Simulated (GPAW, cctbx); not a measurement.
# (CdS)2(CdSe)2: what bonding does to one electron reflection, worked out

(CdS)2(CdSe)2, P-4m2 (no. 115), a = 4.2806 Å, b = 4.2806 Å, c = 12.0991 Å, α = 90.00°, β = 90.00°, γ = 90.00°.

```csv
atom,mult.,x,y,z
Cd1,2,0,0,0.7626
Cd2,1,1/2,1/2,0
Cd3,1,1/2,1/2,1/2
Se1,2,1/2,0,0.3684
S1,2,1/2,0,0.8813
```

The cell is a (CdS)2(CdSe)2 superlattice along [001] of the zinc-blende type, started at the mean lattice constant and relaxed freely, with no substrate.

A DFT run (GPAW, PBE, 450 eV, 6×6×2 k-points (along the axes of the calculation cell), Fermi–Dirac width 0.05 eV) gives the static X-ray structure factor of 004 as 79.008 e for the conventional cell; superposed free atoms give 79.741 e. **Problem.** Find the Fourier component V of the crystal potential and the two-beam extinction distance at 120 kV in both cases.

**1. Geometry**

The cell volume is Ω = 221.70 Å³ and d(004) = 3.0248 Å, so g = 1/d = 0.3306 Å⁻¹.

**2. The nuclei**

Electrons feel nuclei as well as electrons, so the nuclear charges are summed with the same phases.

Phase sums Σ exp(2πi h·x), turned so that the total is real and positive: Cd +3.900, Se -1.973, S -1.975. Then F_Z = 48 × (+3.900) + 34 × (-1.973) + 16 × (-1.975) = 88.53 e. The electron term has the same sign for this reflection.

**3. Mott–Bethe**

Poisson's equation, term by term, gives V = (e/4πε₀)(F_Z − F)/(πΩg²), with e/4πε₀ = 14.3996 V Å.

The prefactor is 14.3996 × 3.0248²/(π × 221.70) = 0.18916 V per electron. Free atoms: (88.53 − 79.741) × 0.18916 = 1.662 V. Crystal: (88.53 − 79.008) × 0.18916 = 1.801 V. F changes by -0.92 % and V by +8.3 %: the same 0.73 e is measured against F_Z − F = 8.8 e in place of F = 79.7 e.

**4. Extinction distance**

In the two-beam case ξ = 1/(λU) with U = 2γm₀eV/h², that is ξ = 150.41 V Å²/(γλV).

At 120 kV, λ = 0.03349 Å and γ = 1.2348. Free atoms: ξ = 2188 Å. Crystal: ξ = 2020 Å. The thickness fringes go as sin²(πt/ξ), so the two patterns slip by a quarter of a period when t|1/ξ₁ − 1/ξ₀| = 1/4, at t ≈ 656 nm. Thermal motion, absorption and many-beam coupling, left out here, change a real pattern.

**5. Answer**

V(004) is 1.80 V against 1.66 V, and ξ is 2020 against 2188 Å. Limits: static atoms, two beams.

What the underlying runs cost (Cd2SeS), on shared hosts:

| program | run | level | atoms | k-mesh | cutoff | hardware | wall time |
| --- | --- | --- | --- | --- | --- | --- | --- |
| GPAW | relaxation | PBE | 8 | 5×5×2 | 570 eV | 4 MPI ranks of Arm Neoverse V1 | 2.4 min |
| GPAW | SCF and density | PBE | 8 | 6×6×2 | 450 eV | 4 MPI ranks of Arm Neoverse V1 | 28 s |
| cctbx | structure factors | – | – | – | – | 1 thread of Arm Neoverse V1 | 0.34 s |

Each time is that of one step. Some steps read the files of earlier runs, which need not all be listed here.

[Outputs are excerpts: Python notices, other lines and further rows are left out; steps that failed or that the build refused (PBEsol, TPSS) are not shown.]

[Logs are printed without paths, hosts, clocks, repeated set-up lines and the standing remarks that a program may print on its own settings, such as how far it seeks lower states.]
